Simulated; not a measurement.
# Angle-resolved view of the (110) face of zinc-blende BN (18-atom slab), part 2 of 3

How far below the vacuum do the levels of the (110) face of zinc-blende BN (18-atom slab) lie, and where along the normal do they sit?

DFT, PBEsol, plane-wave PAW, scalar-relativistic; PAW set soft_1.

So far: Starting point; Relaxing the atoms.

### Step 2. Relaxing the atoms (continued)

Step by step:

| step | energy less that of the first step (eV) | largest force component (eV/Å) |
| --- | --- | --- |
| 1 | 0.0000 | 7.8510 |
| 2 | -2.0091 | 3.7043 |
| 3 | -2.6044 | 0.3823 |
| 4 | -2.6053 | 0.4767 |
| 5 | -2.6279 | 0.0717 |
| 6 | -2.6283 | 0.0323 |
| 7 | -2.6283 | 0.0017 |

Forces are held to the 4 operations that the run works with; a distortion that breaks them can't arise in this run.

The atoms that moved most (Å):

| atom | dx | dy | dz | length |
| --- | --- | --- | --- | --- |
| B2 | 0.000 | 0.188 | 0.015 | 0.188 |
| B17 | 0.000 | 0.188 | -0.015 | 0.188 |
| N1 | 0.000 | -0.052 | -0.171 | 0.179 |
| N18 | 0.000 | -0.052 | 0.171 | 0.179 |
| B15 | 0.000 | 0.011 | -0.043 | 0.044 |
| B3 | 0.000 | 0.011 | 0.043 | 0.044 |
| N16 | 0.000 | -0.016 | -0.020 | 0.026 |
| N4 | 0.000 | -0.016 | 0.020 | 0.026 |

A gap read on the k-mesh alone can miss the band edges.

Numbers from this step:

* free energy: -4800.9393 eV
* Fermi energy: 2.941 eV
* symmetry operations: 4
* gap on the k-mesh: 2.395 eV
* ionisation potential, upper face: 6.704 eV
* upper vacuum level less the lowest empty level (Kohn–Sham affinity): 4.310 eV
* ionisation potential, lower face: 6.704 eV

The relaxation ends 146 meV an atom lower, with a largest force component of 0.0017 eV/Å on the free atoms.

### Step 3. Bands by layer

The main run: bands along the zone's path, each state's share in the top and middle regions, the DOS and the planar potential.

input.yaml reads:

```yaml
crystal:
  lattice:
    - [2.556191014, 0.0, 0.0]
    - [0.0, 3.615, 0.0]
    - [0.0, 0.0, 24.524764056]
  atoms:
    - { symbol: "N", position: [0.5, 0.2355172823, 0.707589914] }
    - { symbol: B, position: [0.0, 0.0519735115, 0.6988809309] }
    - { symbol: B, position: [0.5, 0.5029344881, 0.6581012739] }
    - { symbol: "N", position: [1.0, 0.7454803536, 0.6571457387] }
    - { symbol: B, position: [0.0, 0.0025534152, 0.6034695738] }
    - { symbol: "N", position: [0.5, 0.2515060345, 0.6038757212] }
    - { symbol: B, position: [0.5, 0.5, 0.552114487] }
    - { symbol: "N", position: [1.0, 0.75, 0.552114487] }
    - { symbol: B, position: [0.0, 0.0, 0.5] }
    - { symbol: "N", position: [0.5, 0.25, 0.5] }
    - { symbol: B, position: [0.5, 0.5, 0.447885513] }
    - { symbol: "N", position: [1.0, 0.75, 0.447885513] }
    - { symbol: B, position: [0.0, 0.0025534152, 0.3965304262] }
    - { symbol: "N", position: [0.5, 0.2515060345, 0.3961242788] }
    - { symbol: B, position: [0.5, 0.5029344881, 0.3418987261] }
    - { symbol: "N", position: [1.0, 0.7454803536, 0.3428542613] }
    - { symbol: B, position: [0.0, 0.0519735115, 0.3011190691] }
    - { symbol: "N", position: [0.5, 0.2355172823, 0.292410086] }
kpoints:
  mp_grid: { grid: [10, 8, 1] }
scf:
  occupations: { method: fermi_dirac, width: 0.02 }
  n_extra_bands: 14
hamiltonian:
  xc: pbesol
  pseudopotentials: { kind: paw, paw: { folder: soft_1 }, xc_functional: pbe }
output:
  forces: true
  write_potential: true
  volumetric_format: []
  dos:
    projected:
      site_lists:
        layer_1: [1, 0]
        layer_2: [3, 2]
        layer_3: [5, 4]
        middle: [6, 7, 8, 9, 10, 11]
        other_layers: [12, 13, 14, 15, 16, 17]
    de: 0.05
    e_range: [-30, 12]
    method: { smearing: { sigma: 0.12, scheme: gaussian } }
  eigenstates:
    kpoints:
      - [0.5, 0.0, 0.0]
      - [0.45, 0.0, 0.0]
      - [0.4, 0.0, 0.0]
      - [0.35, 0.0, 0.0]
      - [0.3, 0.0, 0.0]
      - [0.25, 0.0, 0.0]
      # [... 28 more points ...]
      - [0.5, 0.125, 0.0]
      - [0.5, 0.0625, 0.0]
    e_range: [-8.0, 6.0]
    unfold:
      supercell_matrix: [[1, 0, 0], [0, 1, 0], [0, 0, 1]]
      layers:
        axis: 3
        edges: [0.129309, 0.369489, 0.422919, 0.577081, 0.630509, 0.870689]
```

Command:

```bash
$ dft run input.yaml --threads 4 --pin off --max-ram 11264MiB --backend cpu --events-out ev --progress --plain --runs-dir out
```

Numbers of over 12 decimals in the logs are rounded to 6 here.

Output:

```text
[...]
Crystal: 18 atoms, lattice volume = 226.624 Å³
Basis set: ecut = 420 eV, 4433 PW (Γ), exchange–correlation on 36×50×360 points (8 copies of the dense FFT grid, shifted against one another)
Bands: 50, of which v1, the nominal top of the filled ones, is band 36 counted from 1 (35 counted from 0)
Symmetry: 4 space group operations
[...]
k-points: 30 of 80 (time reversal used)
[...]
SCF iter   1: F=—  HF=-4810.609406 eV  |F-HF|=—  |Δ(HF+E_count)|=         —  Δρ=1.19e-1  dr2=2.85e1  ethr=3.10e-3  ⟨swp⟩=10.6  Hψ=9729  notcnv=0  defer=86
[...]
SCF iter   9: F=-4800.939723 eV  HF=-4800.939723 eV  |F-HF|=2.63e-9  |Δ(HF+E_count)|=   3.63e-7  Δρ=4.46e-6  dr2=6.38e-8  ethr=1.39e-10  ⟨swp⟩=43.1  Hψ=21541  notcnv=0
SCF 1 converged in 9 iterations: F = -4800.939723 eV  dr2 = 6.38e-8
[...]
NSCF: frozen V_eff on 36 k-points
[...]
SCF converged after 9 iterations
Free energy (F): -4800.939723 eV
[...]
Internal energy: -4800.939723 eV  (E = F + TS)
E sigma→0 (E₀):  -4800.939723 eV
Fermi energy:    2.941423 eV
[...]
--- Forces (eV/Å), atoms counted from 1 ---
  atom   1  N     -0.00000000    -0.00063569    -0.00017344
  atom   2  B     -0.00000000    -0.00076897    -0.00064153
  atom   3  B     -0.00000000     0.00147222     0.00039269
  atom   4  N      0.00000000    -0.00103321     0.00064998
  atom   5  B      0.00000000    -0.00013638    -0.00148931
  atom   6  N      0.00000000     0.00072735     0.00153248
  atom   7  B      0.00000000    -0.02872003    -0.00887893
  atom   8  N      0.00000000    -0.02778410    -0.05842405
  atom   9  B      0.00000000     0.07169879     0.00000000
  atom  10  N      0.00000000     0.04204687     0.00000000
  atom  11  B      0.00000000    -0.02872003     0.00887893
  atom  12  N      0.00000000    -0.02778410     0.05842405
  atom  13  B      0.00000000    -0.00013638     0.00148931
  atom  14  N      0.00000000     0.00072735    -0.00153248
  atom  15  B     -0.00000000     0.00147222    -0.00039269
  atom  16  N      0.00000000    -0.00103321    -0.00064998
  atom  17  B     -0.00000000    -0.00076897     0.00064153
  atom  18  N     -0.00000000    -0.00063569     0.00017344
  max |Σ_I F_I| component: 1.20e-5 eV/Å
--- Band table (eV; the first three rows and the last of 30) ---
  k-point 0: bands = [... 32 lower, 0.9921, 1.2961, 1.6178, 1.7405, 6.0646, 6.8075, 7.2334, 7.5630, ... 10 higher]
  k-point 1: bands = [... 32 lower, 0.7679, 1.0004, 1.5646, 1.7078, 6.1910, 6.7914, 7.2407, 7.6811, ... 10 higher]
  k-point 2: bands = [... 32 lower, 0.2449, 0.2708, 1.4656, 1.5976, 6.4178, 6.7106, 7.4002, 8.1217, ... 10 higher]
  k-point 29: bands = [... 32 lower, -0.9183, -0.7145, 1.5790, 1.6835, 5.7740, 5.8303, 10.3965, 10.4882, ... 10 higher]
```

Elapsed: 69 s, on 4 threads of Intel Xeon at 2.50GHz (Skylake/Cascade Lake), shared host; peak memory 0.86 GiB; 3.4 min of CPU time.

Numbers from this step:

* free energy: -4800.9397 eV
* zero of energy: valence-band maximum
* share of occupied states in no projected shell: 0.004 of the occupied states in the window
* ionisation potential, upper face: 6.705 eV
* upper vacuum level less the lowest empty level (Kohn–Sham affinity): 4.31 eV
* ionisation potential, lower face: 6.705 eV

A(k,E), total over k along the path and E. Zero: valence-band maximum.

Ten even steps from '0' (0.0 eV⁻¹) to '9' (12.6 eV⁻¹), each cell a mean:
```
0001000000000000000000000000012200000
0001000000000000000000000000000020000
0120000000000000000000000000000002200
2100000000000000000000000000000000022
0000000000000000000000000000000000000
0000000000000000000000000000000000000
0000000000000000000000000000000000000
0000000000000000000000000000000000000
0000000022222221100012222222222110000
2211112201221001122210000000000012222
0001110012222300000000000000000000000
0000011143333352000000000000000000000
0001101311111236521122211000000000000
0010011210112234789865554433321000000
2000124323221121367653423232234322222
1221223110112222344531031223332321111
2223351101000223541343114221113342222
1122233232334344100124310213111133111
3353521212222322100013300121222224533
6622323235432220022220341121122333466
4245120120001210100012132002210124554
2332433310011000000001213121122442012
```
Columns: k along the path (Å⁻¹) from 0 to 4.20 (not evenly spaced); rows upwards: E (eV) from -6.50 to 3.95.

A(k,E), top over k along the path and E. Zero: valence-band maximum.

Values in eV⁻¹, 12 rows by 16 columns, each cell a mean:
```
0.05 0.49 0.05 0.02 0.03 0.02 0.02 0.02 0.02 0.02 0.04 0.13 0.40 0.90 0.30 0.03
0.86 0.27 0.01 0.01 0.01 0.01 0.01 0.01 0.01 0.01 0.01 0.02 0.02 0.05 0.68 0.86
0.09 0.02 0.01 0.01 0.01 0.01 0.01 0.01 0.01 0.01 0.01 0.01 0.01 0.02 0.03 0.10
0.02 0.02 0.01 0.02 0.03 0.03 0.03 0.02 0.02 0.03 0.03 0.03 0.03 0.03 0.02 0.03
0.14 0.05 0.08 0.57 0.74 0.73 0.74 0.61 0.66 0.88 0.88 0.86 0.84 0.80 0.47 0.21
0.83 0.86 0.82 0.39 0.52 0.42 0.21 0.39 0.36 0.17 0.13 0.10 0.08 0.16 0.50 0.78
0.04 0.15 0.25 0.65 0.78 0.86 0.78 0.22 0.16 0.25 0.13 0.06 0.04 0.04 0.03 0.04
0.24 0.18 0.38 0.62 0.41 0.45 0.97 1.72 1.44 1.07 0.93 0.67 0.66 0.55 0.37 0.26
0.78 0.74 0.77 0.57 0.51 0.53 0.77 1.30 1.42 0.49 0.66 0.79 0.79 0.75 0.74 0.76
0.73 0.84 1.10 0.84 0.93 0.99 1.17 0.51 0.61 0.81 0.36 0.68 0.68 0.73 0.80 0.72
0.74 0.85 0.76 0.94 1.08 0.95 0.37 0.41 0.49 0.90 0.60 0.55 0.65 0.88 0.91 0.76
0.88 0.87 0.65 0.58 0.17 0.32 0.28 0.10 0.07 0.61 0.69 0.42 0.56 0.52 0.69 0.92
```
Columns: k along the path (Å⁻¹) from 0 to 4.20 (not evenly spaced); rows upwards: E (eV) from -6.50 to 3.95.

A(k,E), middle over k along the path and E. Zero: valence-band maximum.

Ten even steps from '_' (0.00 eV⁻¹) to '@' (5.14 eV⁻¹), each cell a mean:
```
__________________________________________________________________________
__________________________________________________________________________
__________________________________________________________________________
__________________________________________________________________________
__________________________________________________________________________
__________________________________________________________________________
__________________________________________________________________________
__________________________________________________________________________
____________________....__________________________________________________
__________________::::::::________________________________________________
________________::......::==______________________________________________
____________..::====--------**::__________________________________________
______....__..==..........::::****--....::::::....________________________
__....____........______......::==##@@@@##**++++======----::..____________
::________::--::..::......__....::++##++==::==..::::------==++--::::::::::
__....__::..::....__..........::--==--++--____--......::::::::==..________
____..--::==....__..______..::::==::..__==--__..==..........::::==::..____
__..::::::..::..::::::::--::::--..____....--::..__::..::..____..::==....__
::--++::==................::::::..______....--____..::__..........--==::::
%%%%::::::::::::::----::....::____::::::..__::==....::..__....::..::++##%%
++::==++....__....______..--..__..______....__::..____::....__..::==++**++
..::--::----::::..____....________________..____--........::::====::____..
```
Columns: k along the path (Å⁻¹) from 0 to 4.20 (not evenly spaced); rows upwards: E (eV) from -6.50 to 3.95.

Peaks of A(k,E) at the labelled points: for each region the eleven nearest the zero at most, each over 6 % of that point's highest, and the highest may be left out; weight and spread sum the levels within three half widths or 0.3 eV, so near peaks share levels. Peaks of the spectral function, the first 40 of 111 rows:

| point | weight on | E (eV) | A (1/eV) | weight near the peak | rms spread of levels (eV) |
| --- | --- | --- | --- | --- | --- |
| X | total | -5.02 | 6.166 | 5 | 0.176 |
| X | total | -4.88 | 5.596 | 2 | 0.078 |
| X | total | -4.24 | 4.681 | 2 | 0.126 |
| X | total | -3.98 | 4.71 | 2 | 0.126 |
| X | total | -3.64 | 4.464 | 1 | 0 |
| X | total | -3.04 | 7.267 | 2 | 0.027 |
| X | total | -0.56 | 5.373 | 2 | 0.059 |
| X | total | -0.48 | 5.381 | 2 | 0.059 |
| X | total | 2.42 | 7.161 | 2 | 0.027 |
| X | top | -5.02 | 1.277 | 0.654 | 0.169 |
| X | top | -4.88 | 1.082 | 0.444 | 0.077 |
| X | top | -4.24 | 1.544 | 0.674 | 0.126 |
| X | top | -3.98 | 1.555 | 0.674 | 0.126 |
| X | top | -3.64 | 1.736 | 0.404 | 0 |
| X | top | -3.04 | 1.531 | 0.413 | 0.027 |
| X | top | -0.56 | 2.438 | 0.902 | 0.059 |
| X | top | -0.48 | 2.394 | 0.902 | 0.059 |
| X | top | 2.42 | 3.174 | 0.888 | 0.027 |
| X | middle | -5.82 | 5.888 | 1.6 | 0.086 |
| X | middle | -5.52 | 4.956 | 3.354 | 0.209 |
| X | middle | -5.3 | 6.682 | 2.778 | 0.141 |
| X | middle | -5.04 | 1.758 | 2.043 | 0.154 |
| X | middle | -4.88 | 1.6 | 0.473 | 0.077 |
| X | middle | -4.24 | 1.084 | 0.366 | 0.121 |
| X | middle | -4 | 0.697 | 0.366 | 0.121 |
| X | middle | -3.02 | 2.794 | 0.768 | 0.027 |
| X | middle | 2.4 | 0.437 | 0.118 | 0.025 |
| Γ | total | -3.64 | 4.309 | 1 | 0 |
| Γ | total | -3.08 | 7.162 | 2 | 0.032 |
| Γ | total | -2.64 | 4.403 | 1 | 0 |
| Γ | total | -1.82 | 4.593 | 2 | 0.137 |
| Γ | total | -1.54 | 5.199 | 3 | 0.197 |
| Γ | total | -1.32 | 6.268 | 3 | 0.131 |
| Γ | total | -1.24 | 6.087 | 2 | 0.055 |
| Γ | total | -0.74 | 4.583 | 2 | 0.152 |
| Γ | total | -0.44 | 4.714 | 1 | 0 |
| Γ | total | -0.12 | 5.584 | 2 | 0.061 |
| Γ | total | -0.02 | 5.51 | 2 | 0.061 |
| Γ | top | -3.64 | 0.799 | 0.181 | 0 |
| Γ | top | -3.06 | 1.518 | 0.423 | 0.032 |

The DOS has structure finer than the step of the table below, so its rows give means over 1 eV, whole bins alone (the curve runs from -22.2 to 8.88 eV). Peaks (eV: height): total -8.6: 9.57, -4.1: 9.76, -3.0: 9.17, -0.2: 8.79; N 2p -8.6: 5.84, -4.1: 6.52, -3.0: 6.50, -0.2: 7.78; B 2p -4.1: 2.72, 4.8: 3.70, 8.0: 2.59, 8.6: 2.90; B 2s -15.7: 0.571, -9.1: 0.699, -8.6: 1.46, -7.2: 0.670; N 2s -15.7: 3.03, -15.3: 3.88, -14.5: 3.38, 8.4: 0.740.

Table of DOS by E, zero at the valence-band maximum; means over each step; values in states/eV/cell:

| E (eV) | total | N 2p | B 2p | B 2s | N 2s |
| --- | --- | --- | --- | --- | --- |
| -21 | 0.00914 | 1.1e-4 | 6.5e-4 | 0.00447 | 0.00389 |
| -20 | 0.736 | 0.0257 | 0.145 | 0.270 | 0.293 |
| -19 | 1.50 | 0.0865 | 0.435 | 0.383 | 0.589 |
| -18 | 2.11 | 0.142 | 0.668 | 0.412 | 0.881 |
| -17 | 3.01 | 0.185 | 0.974 | 0.445 | 1.39 |
| -16 | 4.67 | 0.201 | 1.50 | 0.503 | 2.44 |
| -15 | 5.24 | 0.139 | 1.84 | 0.273 | 2.96 |
| -14 | 0.721 | 0.0144 | 0.276 | 0.0127 | 0.413 |
| -13 | 0 | 0 | 0 | 0 | 0 |
| -12 | 0 | 0 | 0 | 0 | 0 |
| -11 | 0.315 | 0.184 | 0.0696 | 0.0534 | 0.00516 |
| -10 | 2.14 | 1.23 | 0.507 | 0.318 | 0.0732 |
| -9 | 5.09 | 3.03 | 1.06 | 0.746 | 0.224 |
| -8 | 4.58 | 2.82 | 0.818 | 0.667 | 0.256 |
| -7 | 4.90 | 3.01 | 1.13 | 0.481 | 0.249 |
| -6 | 5.48 | 3.44 | 1.41 | 0.425 | 0.190 |
| -5 | 7.34 | 4.72 | 2.05 | 0.354 | 0.184 |
| -4 | 7.59 | 5.10 | 2.08 | 0.249 | 0.125 |
| -3 | 7.48 | 5.31 | 1.89 | 0.156 | 0.0917 |
| -2 | 4.19 | 3.18 | 0.894 | 0.0519 | 0.0434 |
| -1 | 1.87 | 1.51 | 0.245 | 0.0229 | 0.0655 |
| 0 | 3.04 | 2.67 | 0.178 | 0.0148 | 0.137 |
| 1 | 0 | 0 | 0 | 0 | 0 |
| 2 | 0.0424 | 0.00261 | 0.0345 | 0.00108 | 0.00316 |
| 3 | 0.535 | 0.0606 | 0.414 | 0.0184 | 0.0286 |
| 4 | 1.41 | 0.184 | 1.06 | 0.0849 | 0.0574 |
| 5 | 2.44 | 0.312 | 1.66 | 0.150 | 0.212 |
| 6 | 1.35 | 0.104 | 0.655 | 0.0624 | 0.275 |
| 7 | 2.85 | 0.254 | 1.19 | 0.121 | 0.450 |
| 8 | 5.05 | 0.622 | 2.07 | 0.220 | 0.583 |

Sums over each group's atoms; a table of it gives point samples, which can step over narrow peaks. The DOS of the group by E, zero at the valence-band maximum; 7 of 20 lines; values in states/eV:

| E (eV) | other layers: N 2p | middle: N 2p | middle: B 2p | layer 1: N 2p | other layers: B 2p | layer 3: N 2p | layer 2: N 2p |
| --- | --- | --- | --- | --- | --- | --- | --- |
| -21 | 0 | 0 | 0 | 0 | 0 | 0 | 0 |
| -20 | 0.00439 | 0.00768 | 0.0466 | 0.00139 | 0.0243 | 0.00172 | 0.00128 |
| -19 | 0.0228 | 0.0307 | 0.162 | 0.00645 | 0.109 | 0.0110 | 0.00541 |
| -18 | 0.0524 | 0.0620 | 0.310 | 0.0133 | 0.243 | 0.0222 | 0.0168 |
| -17 | 0.0548 | 0.0544 | 0.311 | 0.0145 | 0.271 | 0.0206 | 0.0197 |
| -16 | 0.0712 | 0.0717 | 0.553 | 0.0224 | 0.491 | 0.0201 | 0.0286 |
| -15 | 0.0492 | 0.0217 | 0.627 | 0.0224 | 0.592 | 0.0100 | 0.0167 |
| -14 | 2.2e-4 | 1.2e-5 | 0.00221 | 1.7e-4 | 0.00514 | 3.0e-5 | 1.9e-5 |
| -13 | 0 | 0 | 0 | 0 | 0 | 0 | 0 |
| -12 | 0 | 0 | 0 | 0 | 0 | 0 | 0 |
| -11 | 0.0197 | 0.0466 | 0.0165 | 0.00217 | 0.00722 | 0.0117 | 0.00587 |
| -10 | 0.270 | 0.372 | 0.145 | 0.0373 | 0.115 | 0.126 | 0.106 |
| -9 | 0.701 | 0.931 | 0.311 | 0.108 | 0.288 | 0.301 | 0.292 |
| -8 | 0.817 | 1.12 | 0.331 | 0.198 | 0.252 | 0.272 | 0.347 |
| -7 | 1.14 | 1.05 | 0.419 | 0.284 | 0.424 | 0.371 | 0.485 |
| -6 | 1.28 | 1.39 | 0.570 | 0.383 | 0.488 | 0.422 | 0.474 |
| -5 | 1.66 | 1.78 | 0.794 | 0.461 | 0.753 | 0.618 | 0.580 |
| -4 | 1.82 | 1.94 | 0.730 | 0.563 | 0.780 | 0.579 | 0.675 |
| -3 | 2.08 | 2.13 | 0.714 | 0.559 | 0.753 | 0.865 | 0.653 |
| -2 | 0.744 | 1.16 | 0.297 | 0.192 | 0.209 | 0.286 | 0.266 |
| -1 | 0.252 | 0.265 | 0.0495 | 0.125 | 0.0455 | 0.0804 | 0.0466 |
| 0 | 0.879 | 0.115 | 0.0119 | 0.633 | 0.0473 | 0.104 | 0.141 |
| 1 | 0 | 0 | 0 | 0 | 0 | 0 | 0 |
| 2 | 0 | 0 | 3.0e-6 | 0 | 3.5e-5 | 0 | 1.3e-6 |
| 3 | 0.0369 | 0.00730 | 0.0103 | 0.0237 | 0.214 | 0.00302 | 0.0102 |
| 4 | 0.101 | 0.0154 | 0.00964 | 0.0533 | 0.623 | 0.00480 | 0.0430 |
| 5 | 0.191 | 0.0358 | 0.215 | 0.148 | 0.857 | 0.0115 | 0.0320 |
| 6 | 0.0193 | 0.0252 | 0.228 | 0.00396 | 0.146 | 0.00641 | 0.00892 |
| 7 | 0.0921 | 0.127 | 0.574 | 0.0264 | 0.463 | 0.0318 | 0.0340 |
| 8 | 0.208 | 0.344 | 1.06 | 0.0422 | 0.675 | 0.0973 | 0.0686 |

Simulated valence spectra by photon energy, shown to 13 eV, since a deeper line would dwarf them at some energies; the 100 % can be that line's tail at the edge; this run's widths, added to any smearing of the DOS itself: Gaussian 0.2 eV, Lorentzian 0.1 eV plus 0.08 an eV of depth. Table of intensity by binding energy, zero at the valence-band maximum; values in % of the maximum within 13 eV:

| binding energy (eV) | 21.2 eV | 40.8 eV | 100 eV | 1486.7 eV | 8047.8 eV |
| --- | --- | --- | --- | --- | --- |
| -1 | 2.31 | 2.14 | 2.28 | 3.12 | 3.15 |
| 0 | 42.4 | 43.8 | 43.8 | 33.9 | 29.7 |
| 1 | 24.3 | 21.8 | 22.3 | 18.1 | 15.6 |
| 2 | 55.1 | 44.7 | 45.0 | 27.6 | 19.3 |
| 3 | 99.6 | 81.1 | 80.8 | 51.7 | 37.5 |
| 4 | 97.4 | 79.5 | 79.6 | 59.8 | 47.6 |
| 5 | 90.1 | 73.1 | 74.9 | 71.2 | 62.6 |
| 6 | 69.2 | 57.4 | 60.9 | 73.5 | 69.4 |
| 7 | 58.3 | 49.5 | 54.3 | 81.1 | 80.7 |
| 8 | 52.9 | 45.6 | 51.7 | 86.7 | 87.3 |
| 9 | 49.0 | 41.1 | 46.9 | 78.8 | 78.7 |
| 10 | 24.5 | 20.5 | 23.7 | 43.7 | 44.5 |
| 11 | 8.75 | 8.04 | 10.2 | 27.4 | 30.2 |
| 12 | - | 4.25 | 6.78 | 30.7 | 36.2 |

(Continued in part 3 of 3.)

[Logs are printed without paths, hosts, clocks, repeated set-up lines and the standing remarks that a program may print on its own settings, such as how far it seeks lower states.]

[Hosts, paths, dates, database ids (printed as entryN), source tags and the programs' standing remarks are cut or masked in the printed files.]

[Maps of the electrostatic potential energy from the program leave out the sawtooth potential of an applied field or a dipole correction, so their vacuum need not be flat; work functions include it.]
